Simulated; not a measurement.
# Calculated records

Some values are withheld and marked by numbers in brackets.

**The 2H-MoSTe bilayer (2H stacking) under a gate**

The cell holds 6 atoms: 2 Te, 2 Mo and 2 S. Cell: a = 3.324 Å, b = 3.324 Å, c = 49.933 Å, α = 90.0°, β = 90.0°, γ = 120.0°. Regions: layer 1: 2H-MoSTe, 3 atoms (1 Te, 1 Mo and 1 S); layer 2: 2H-MoSTe, 3 atoms (1 Te, 1 Mo and 1 S). Vacuum lies along c.

```
method                                      : plane-wave DFT, PBE-D3(BJ), built-in PAW (and 1 further level or step)
program                                     : unnamed code
settings of one run                         : cutoff 420 eV, 48×48×1 k-mesh, Fermi-Dirac occupations, smearing width 0.02585 eV, 2 layers, stack 2H-MoSTe bilayer (2H stacking), gates one, above, added electrons 0, PAW set soft 2, distance from the layer to a gate 5 Å
cost                                        : 12 runs, 43 min in all on 4 threads of Arm Neoverse V2, shared host (the runs of this entry)
notes                                       : The program’s warnings: xc potential rough in thin density. Spin-orbit coupling is left out, which matters for the bands of elements this heavy.
gap with uncharged gates                    : 0.0546 eV
gate voltage at 10×10¹³ holes per cm²       : [1]
gate voltage at 10×10¹³ electrons per cm²   : +7.94 V
total capacitance near 8×10¹³ holes per cm² : 2.18 µF/cm²
```

Fill in the bracketed values.

[1] gate voltage at 10×10¹³ holes per cm² (2H-MoSTe bilayer, 2H (AA')): -7.27 V. Putting 10×10¹³ holes per cm² on the layer takes -7.27 V on the gate; how far the Fermi level moves against the bands is taken for single layers without spin and with an even electron count alone.

[Logs are printed without paths, hosts, clocks, repeated set-up lines and the standing remarks that a program may print on its own settings, such as how far it seeks lower states.]

[Hosts, paths, dates, database ids (printed as entryN), source tags and the programs' standing remarks are cut or masked in the printed files.]

[Maps of the electrostatic potential energy from the program leave out the sawtooth potential of an applied field or a dipole correction, so their vacuum need not be flat; planar profiles and work functions include it.]
